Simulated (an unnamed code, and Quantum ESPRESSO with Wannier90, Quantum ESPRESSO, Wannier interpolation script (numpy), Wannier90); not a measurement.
# Do two codes agree on the Hall response of free-standing square Cr monolayer, spacing 2.432 A?

Aim: run one cell of free-standing square Cr monolayer, spacing 2.432 A through two programs and see how far the Hall conductivities agree.

Program: unnamed code, and Quantum ESPRESSO with Wannier90. Level of theory: PBEsol, plane waves, spinors with spin–orbit coupling; Wannier interpolation. Results are calculated unless marked as measured.

**1. Set-up**

The cell holds 1 atom: 1 Cr. Its edges and angles: a = 2.432 Å, b = 2.432 Å, c = 14.000 Å, α = 90.0°, β = 90.0°, γ = 90.0°. model lattice. Vacuum lies along c.

 

**2. The state with spin–orbit coupling, the unnamed code**

Anomalous and spin Hall currents need spin–orbit coupling here, so the states are spinors from the start. The run fixes the density and the energy scale for the windows of the Wannier step. With the coupling on, the direction of the moments lowers the symmetry and decides which components may be finite. A path through the zone is solved too, as a test for the model.

Starting order: parallel moments, majority spin along (0.00, 0.00, 1.00).

Contents of input.yaml:

```yaml
crystal:
  lattice:
    - [2.432, 0.0, 0.0]
    - [0.0, 2.432, 0.0]
    - [0.0, 0.0, 14.0]
  atoms:
    - { symbol: Cr, position: [0.0, 0.0, 0.5], spin: 2.5, spin_axis: [0.0, 0.0, 1.0] }
kpoints:
  mp_grid: { grid: [9, 9, 1] }
  band_path:
    path: [[0.0, 0.0, 0.0], [0.0, 0.5, 0.0], [0.5, 0.5, 0.0], [0.0, 0.0, 0.0]]
    npoints: 15
scf:
  occupations: { method: fermi_dirac, width: 0.05 }
  n_extra_bands: 14
  max_iter: 120
hamiltonian:
  xc: pbesol
  pseudopotentials: { kind: nc_fr }
magnetization:
  noncollinear: true
  spin_orbit: true
basis:
  ecutwfc: 1020.0
output:
  write_bands: true
  eigenvalues: true
checkpoint:
  write: ck
```

Command:

```sh
$ dft run input.yaml --threads 2 --pin off --max-ram 6144MiB --backend cpu --events-out ev --progress --plain --runs-dir out
```

Numbers of over 12 decimals in the logs are rounded to 6 here.

Output:

```text
Warning: basis.ecutwfc = 1020 eV is below the records' recommended 1278.935154 eV, and the density's cutoff is lower with it unless basis.ecutrho_ratio is high enough to keep the records' density cutoff: compare with a run at a higher cutoff
scf.n_extra_bands = 14 over 14 filled bands (N_el = 14.0): the run solves 28 bands
Engine: dft, aarch64-unknown-linux-gnu
Pseudopotentials: kind: nc_fr
[...]
k-point 0: bands = [... 10 lower, -4.1596, -3.0773, -2.5016, -1.2310, -0.6705, -0.4321, -0.3919, -0.1507, ... 10 higher]
  k-point 1: bands = [... 10 lower, -3.9490, -2.9361, -2.2924, -1.7122, -0.4924, -0.3834, -0.3410, 0.1184, ... 10 higher]
  k-point 2: bands = [... 10 lower, -3.2825, -2.5259, -2.4603, -1.6926, -0.8723, -0.3121, -0.1882, 0.0111, ... 10 higher]
  k-point 14: bands = [... 10 lower, -2.5689, -2.4882, -1.0853, -0.7179, -0.6262, 1.1155, 1.8952, 3.0362, ... 10 higher]
[key lines of the parts left out:]
SCF converged after 15 iterations
Magnetization: |M| = 2.4268 μB,  M = (+0.0000, +0.0000, +2.4268) μB
Free energy (F): -2415.828577 eV
Fermi energy:    -0.998944 eV
```

Elapsed: 42 s, on 2 threads of Arm Neoverse V2, shared host; peak memory 0.71 GiB.

Read from the output:

```
Fermi energy  : -0.9989 eV
magnetization : 2.427 μB
```

The run ends ferromagnetic, in the typed pattern.

The cutoff lies under the one recommended for these potentials, to save time; total energies need not be converged at it.

**3. Wannier functions**

The dense sums are done on a tight-binding model made from this coarse mesh. The frozen window covers the Fermi energy, where the model has to be best; the outer window reaches high to give the trial orbitals states to project on.

Trial orbitals: Cr 4s, Cr 4p and Cr 3d (18 spinor functions). The windows are counted from the Fermi energy of the run before: outer to 38.0 eV above it, frozen to 3.0 eV.

input.yaml, the sections that differ from step 2:

```yaml
kpoints:
  mp_grid: { grid: [9, 9, 1] }
checkpoint:
  read: ck
  post_process_only: true
output:
  wannier:
    kmesh: [6, 6, 1]
    projections:
      - { species: Cr, l: s, shell: 4 }
      - { species: Cr, l: p, shell: 4 }
      - { species: Cr, l: d, shell: 3 }
    seedname: w
    disentanglement:
      window: [-6.51, 37.0]
      frozen_window: [-6.51, 2.0]
      conv_tol: 1.0e-07
      mix: 1.0
    minimise: true
    conv_tol: 1.0e-05
    max_iter: 1500
    write_tb: true
    ahc: { kmesh: [18, 18, 1], sigma_tolerance_s_per_cm: 10.0 }
# crystal, scf, hamiltonian, magnetization, basis: as in step 2
```

Output:

```text
[...]
Cr: the file doesn't list 4p, so it is added from the neutral free atom
[...]
Crystal: 1 atoms, lattice volume = 82.805 Å³
Basis set: ecut = 1020 eV, 6113 PW (Γ)
Bands: 28, of which v1, the nominal top of the filled ones, is band 14 counted from 1 (13 counted from 0)
Symmetry: 8 space group operations + 8 with time reversal
[...]
k-points: 15 of 81 (time reversal used)
[...]
WARN: <dir> 12 periodic images of 12 elements of H(R) lie 4.88e-4 to 1.95e-3 Å beyond their element's nearest image, near the 9.77e-4 Å window within which an element is shared among its images; whether they share it moves the interpolated H(k) by 5.1e-2 eV (Frobenius norm, root mean square over the Brillouin zone); at the model's own mesh points H(k) does not change
[key lines of the parts left out:]
Magnetization: |M| = 2.4268 μB,  M = (-0.0000, +0.0000, +2.4268) μB
Free energy (F): -2415.828577 eV
Fermi energy:    -0.998944 eV
```

Elapsed: 2.9 min, on 2 threads; peak memory 1.2 GiB; 5.8 min of CPU time.

Read from the output:

| Quantity | Value |
| --- | --- |
| gauge-invariant spread | 15.43 Å² |
| total spread | 19.22 Å² |
| line searches of the spread | 59 |
| subspace iterations | 56 |
| mean miss of frozen states between mesh points | 0.01815 eV |

**4. Interpolation on dense meshes**

The Berry curvature peaks sharply where spin–orbit coupling splits states near the Fermi energy, so the sum is repeated on finer meshes, and a temperature smooths the occupation step.

A script picks the subspace from the projections, lowers the spread by a short descent, and takes spin and orbital operators from the orthonormalised projections. Pairs of states closer than 0.02 eV are damped in the spin and orbital sums (the key broadening serves the optics alone). Meshes are rounded to multiples of the Wannier mesh, and the results are averaged over the point group, which imposes its zeros and equalities. The tops of the windows are set anew from the energies on the Wannier mesh. The key l_leaves_out drops the listed p shells from the orbital operator. The cell holds 14.0 Å along the normal, vacuum included. Logs give S/cm of that cell; tables and results give the sheet's conductance, and components with a current or field along the normal have no meaning. The axis is that of the majority spin, which the programs print as a positive magnetization.

Contents of berry.in:

```
seed = w
model = projections
fermi_energy = -0.99894
temperature = 300
threads = 2
electrons = 6
moments = -0.000 0.000 1.955
meshes = 66 66 1  144 144 1  216 216 1
reduce_mesh = true
outer_window = -6.51 36.84
frozen_window = -6.51 2.00
subspace_iterations = 15
spread_steps = 150
start = atomic
l_leaves_out = 2  # p shells of the metals
broadening = 0.2
plane = -0.5 -0.5 -0.0  1 0 0  0 1 0
plane_points = 61
node_window = 0.2
node_mesh = 14
tight_binding_limit = true
bands_file = bands.tsv
path = 0 0 0  0 0.5 0  0.5 0.5 0  0 0 0
check_window = 1.5
```

Command:

```sh
$ python berry.py berry.in
```

Output:

```text
Wannier interpolation of Berry-phase quantities

 bands 108, functions 18, k-points 36 (6 6 1), neighbours 6
 states in the outer window: 85 to 99; frozen: 9 to 13
 subspace: Omega_I = 15.1344 A^2 after 15 iterations; least singular value of the projections 3.44e-02; spread descent 41 steps; share on the trial orbitals 0.9403
 total spread 24.1003 A^2
   n      centre (A)                     spread (A^2)
   1    0.0000    0.0000    7.0004     1.8353
   2    0.0000    0.0000    7.0014     1.8818
   3    0.0000    0.0000    6.9995     2.6590
   4    0.0000    0.0000    6.9985     2.2781
   5    0.0000    0.0000    7.0000     2.1062
   6    0.0000    0.0000    7.0000     2.1710
[...]
sums are averaged over 16 operations of the point group (8 with time reversal)
 Fermi level of the model for 6 electrons at 300 K: -1.0445 eV (-46 meV from the typed one)

 bands on the path within 1.5 eV of the Fermi level: miss against the run's own, r.m.s. 24.8 meV, largest 203 meV (543 levels)
 model ready after 3 s

 anomalous Hall conductivity at the Fermi level (S/cm)
   mesh            T = 0: yz          zx          xy    |  T: yz          zx          xy       seconds   points summed
   66   66    1          0.0         0.0       -57.7  |         0.0         0.0       -56.4       1.2      4356
  144  144    1          0.0         0.0       -68.8  |         0.0         0.0       -58.1       0.9      3276
  216  216    1          0.0         0.0       -63.2  |         0.0         0.0       -58.6       1.8      6840
 mesh 66 66 1: spin Hall z:xy x:yz y:zx       8.8       0.6     -30.4; orbital     938.2    -217.8      46.4; Nernst   0.000   0.000   0.015
 mesh 144 144 1: spin Hall z:xy x:yz y:zx      10.0       0.6     -29.6; orbital     939.1    -217.9      47.3; Nernst   0.000   0.000   0.033
 mesh 216 216 1: spin Hall z:xy x:yz y:zx      10.3       0.6     -29.6; orbital     938.8    -218.0      47.2; Nernst   0.000   0.000   0.094
 without the off-diagonal position elements, mesh 144 144 1, at T:         0.0         0.0       -57.4
 largest part removed by the averaging on the shifted mesh 66 66 1 (noise of model and mesh): ahc 0, shc 0, ohc 1

 at the Fermi level, T = 300 K: states below 6.000, density of states 2.056 /eV a cell
 anomalous Nernst conductivity yz zx xy (A/(m K)):     0.000     0.000     0.094
 plasma energies xx yy zz (eV):    3.530    3.530    0.000
 spin moment of the model (muB):    0.000    0.000    2.409
 orbital moment about the atoms (muB):   0.0000   0.0000  -0.0078
 spin Hall conductivity ((hbar/e) S/cm); rows current, columns field
   x         0.0        0.0        0.0
             0.0        0.0        0.6
             0.0       29.6        0.0
   y         0.0        0.0       -0.6
             0.0        0.0        0.0
           -29.6        0.0        0.0
   z         0.0       10.3        0.0
           -10.3        0.0        0.0
             0.0        0.0        0.0
 orbital (atom-centred) Hall conductivity ((hbar/e) S/cm); rows current, columns field
   x         0.0        0.0        0.0
             0.0        0.0     -218.0
             0.0      -47.2        0.0
   y         0.0        0.0      218.0
             0.0        0.0        0.0
            47.2        0.0        0.0
   z         0.0      938.8        0.0
          -938.8        0.0        0.0
             0.0        0.0        0.0
[...]
curvature map on 61 x 61 points: largest |Omega| x y z (A^2)        0.0        0.0       20.3

 touching points of neighbouring bands within 0.2 eV: 12 found (0 s; the search isn't exhaustive)
    k (fractional)              lower band  E-EF (eV)  Chern number
  -0.2663   0.1465   0.0000        7       0.100 line or unresolved
   0.1465  -0.2663   0.0000        7       0.100 line or unresolved
   0.1568  -0.2845   0.0000        6       0.030 line or unresolved
  -0.2845   0.1568   0.0000        6       0.030 line or unresolved
  -0.4813  -0.2080   0.0000        6      -0.197 line or unresolved
  -0.2080  -0.4813   0.0000        6      -0.197 line or unresolved
  -0.1421  -0.2791   0.0000        6       0.032 line or unresolved
  -0.2791  -0.1421   0.0000        6       0.032 line or unresolved
   0.1612   0.2915   0.0000        6       0.006 line or unresolved
   0.2915   0.1612   0.0000        6       0.006 line or unresolved
   0.2890   0.0127   0.0000        6      -0.148 line or unresolved
   0.0127   0.2890   0.0000        6      -0.148 line or unresolved

 done after 9 s
```

Elapsed: 9 s, on 2 threads; peak memory 0.24 GiB; 14 s of CPU time.

Counting electrons on the dense mesh moves the Fermi energy by -46 meV from the typed one; the mesh and smearing of the self-consistent run and the miss of the model all enter. All sums of the script use the moved value.

The model follows the run's bands within 1.5 eV of the Fermi energy to 25 meV r.m.s. and 203 meV at worst, inside the 50 and 400 meV that were set as limits.

On the meshes from coarse to fine the Hall conductance at 300 K reads -0.204, -0.210 and -0.212 e²/h. The last step changes it by under 1 %, so at the Fermi energy the sum has settled for this model.

On the meshes from coarse to fine the spin Hall component z:xy at 300 K reads 0.032, 0.036 and 0.037 (hbar/e) e²/h. The value is small, and the last step changes it by about 0.001.

T = 300 K, mesh [216, 216, 1]. Anomalous Hall conductivity, xy against shift of the Fermi energy, zero at the neutral filling:

```
shift of the Fermi energy (eV)  anomalous Hall conductivity, xy (e²/h)
                         -1.50                                    0.74
                         -1.40                                   0.346
                         -1.30                                   0.169
                         -1.20                                   0.113
                         -1.10                                   0.109
                         -1.00                                   0.262
                         -0.90                                   0.355
                         -0.80                                   0.685
                         -0.65                                   0.709
                         -0.55                                    0.59
                         -0.45                                   0.272
                         -0.35                                  -0.178
                         -0.25                                  -0.803
                         -0.15                                  -0.527
                         -0.05                                  -0.206
                          0.00                                  -0.212
                          0.05                                  -0.246
                          0.15                                   -1.36
                          0.25                                  -0.592
                          0.35                                  -0.603
                          0.45                                  -0.281
                          0.55                                  -0.281
                          0.65                                  -0.542
                          0.80                                   0.136
                          0.90                                  -0.037
                          1.00                                  -0.106
                          1.10                                  -0.087
                          1.20                                  -0.071
                          1.30                                  -0.061
                          1.40                                   -0.03
                          1.50                                   0.074
```

T = 300 K, mesh [216, 216, 1]. Table of spin Hall conductivity, z:xy by shift of the Fermi energy, zero at the neutral filling:

shift of the Fermi energy (eV), spin Hall conductivity, z:xy ((hbar/e) e²/h) and a bar from the least value:
```
    -1.50     -0.378 ###
    -1.35     -0.125 ###########
    -1.20     -0.071 #############
    -1.05     -0.086 #############
    -0.95     -0.148 ###########
    -0.80     -0.268 #######
    -0.65     -0.265 #######
    -0.50     -0.210 #########
    -0.35     -0.143 ###########
    -0.20     -0.455 
    -0.05     -0.052 ##############
     0.00      0.037 #################
     0.05      0.192 ######################
     0.20      0.408 ##############################
     0.35     -0.105 ############
     0.50      0.030 #################
     0.65      0.386 #############################
     0.80      0.143 #####################
     0.95      0.044 #################
     1.05      0.027 #################
     1.20      0.003 ################
     1.35      0.021 #################
     1.50      0.071 ##################
```

**5. Self-consistent run, Quantum ESPRESSO**

The second program starts from the same cell and the same pattern of moments (typed as fractions of the valence charge, somewhat larger).

Starting order: parallel moments, majority spin along (0.00, 0.00, 1.00).

Contents of scf.in:

```
&control
  calculation = 'scf', prefix = 'w', outdir = './tmp', pseudo_dir = './pseudo'
/
&system
  ibrav = 0, nat = 1, ntyp = 1
  ecutwfc = 80
  occupations = 'smearing', smearing = 'fd', degauss = 0.003675
  nbnd = 29
  noncolin = .true., lspinorb = .true.
  starting_magnetization(1) = 0.268, angle1(1) = 0.0000, angle2(1) = 0.0000
/
&electrons
  conv_thr = 1e-09, mixing_beta = 0.4, mixing_mode = 'plain', electron_maxstep = 100
/
CELL_PARAMETERS angstrom
 2.43200000 0.00000000 0.00000000
 0.00000000 2.43200000 0.00000000
 0.00000000 0.00000000 14.00000000
ATOMIC_SPECIES
 Cr 1.0 Cr.upf
ATOMIC_POSITIONS crystal
 Cr 0.00000000 0.00000000 0.50000000
K_POINTS automatic
 9 9 1 0 0 0
```

Command:

```sh
$ OMP_NUM_THREADS=1 mpirun -n 2 pw.x -nk 2 -in scf.in > scf.out
```

Output:

```text
[excerpt: banner, timings and solver notes left out]
Program PWSCF v.7.5 starts
     bravais-lattice index     =            0
     lattice parameter (alat)  =       4.5958  a.u.
     unit-cell volume          =     558.7941 (a.u.)^3
     number of atoms/cell      =            1
     number of atomic types    =            1
     number of electrons       =        14.00
     number of Kohn-Sham states=           29
[...]
Called by *egterg:
     Called by h_psi:
     General routines
     Parallel routines
=------------------------------------------------------------------------------=
   JOB DONE.
=------------------------------------------------------------------------------=
=------------------------------------------------------------------------------=
   JOB DONE.
=------------------------------------------------------------------------------=
[key lines of the parts left out:]
total magnetization       =     0.00    -0.00     2.43 Bohr mag/cell
!    total energy              =    -177.56271221 Ry
the Fermi energy is    -0.9991 ev
convergence has been achieved in  16 iterations
```

Hardware: 2 MPI ranks.

Read from the output:

```yaml
fermi_energy: -0.9991 eV
magnetization: 0, 0, 2.43 μB
absolute_magnetization: 2.43 μB
```

The run ends ferromagnetic, in the typed pattern.

**6. Non-self-consistent run**

This interface needs every point of a uniform mesh, without symmetry, and many empty states for the outer window.

Contents of nscf.in:

```
&control
  calculation = 'nscf', prefix = 'w', outdir = './tmp', pseudo_dir = './pseudo', verbosity = 'low'
/
&system
  ibrav = 0, nat = 1, ntyp = 1
  ecutwfc = 80
  occupations = 'smearing', smearing = 'fd', degauss = 0.003675
  nbnd = 89
  noncolin = .true., lspinorb = .true.
  starting_magnetization(1) = 0.268, angle1(1) = 0.0000, angle2(1) = 0.0000
  nosym = .true., noinv = .true.
/
&electrons
  conv_thr = 1e-09, mixing_beta = 0.4, mixing_mode = 'plain', electron_maxstep = 100, diago_full_acc = .true.
/
CELL_PARAMETERS angstrom
 2.43200000 0.00000000 0.00000000
 0.00000000 2.43200000 0.00000000
 0.00000000 0.00000000 14.00000000
ATOMIC_SPECIES
 Cr 1.0 Cr.upf
ATOMIC_POSITIONS crystal
 Cr 0.00000000 0.00000000 0.50000000
K_POINTS crystal
36
 0.0000000000 0.0000000000 0.0000000000 0.02777778
 0.0000000000 0.1666666667 0.0000000000 0.02777778
 0.0000000000 0.3333333333 0.0000000000 0.02777778
 ... (the rest of the uniform mesh)
```

Command:

```sh
$ OMP_NUM_THREADS=1 mpirun -n 2 pw.x -nk 2 -in nscf.in > nscf.out
```

Output:

```text
[excerpt: banner, timings and solver notes left out]
[banner, memory and clock lines left out]
     bravais-lattice index     =            0
     lattice parameter (alat)  =       4.5958  a.u.
     unit-cell volume          =     558.7941 (a.u.)^3
     number of atoms/cell      =            1
     number of atomic types    =            1
     number of electrons       =        14.00
     number of Kohn-Sham states=           89
     kinetic-energy cutoff     =      80.0000  Ry
     charge density cutoff     =     320.0000  Ry
[...]
22.7849  22.8169  22.9196  23.1501  25.6078  25.7101  25.7825  25.9109
    25.9742  26.2507  26.2872  26.2909  28.6463  28.6640  28.9562  29.1837
    29.5499  29.6548  29.9566  30.2180  30.6153  30.7623  30.8658  30.9159
    31.1054  31.4249  31.4578  32.2896  32.7473  32.9775  33.9152  33.9318
    34.3956
     the Fermi energy is    -1.0263 ev
     (compare with:    -0.9991 eV, computed in scf)
     XML data file, pseudopotentials, collected wavefunctions
```

(Continued in part 2 of 2.)

[Logs and program files are shortened in this print: banners, set-up blocks, solver, clock and traceback lines can be left out without a mark of their own.]

[Logs are printed without paths, hosts, clocks, repeated set-up lines and the standing remarks that a program may print on its own settings, such as how far it seeks lower states.]

[Hosts, paths, dates, database ids (printed as entryN), source tags and the programs' standing remarks are cut or masked in the printed files.]

[Where a cell is said to come from a database of computed structures, the database is the Materials Project.]

[Lattice constants of own cells that a recipe calls measured were typed without a cited source.]
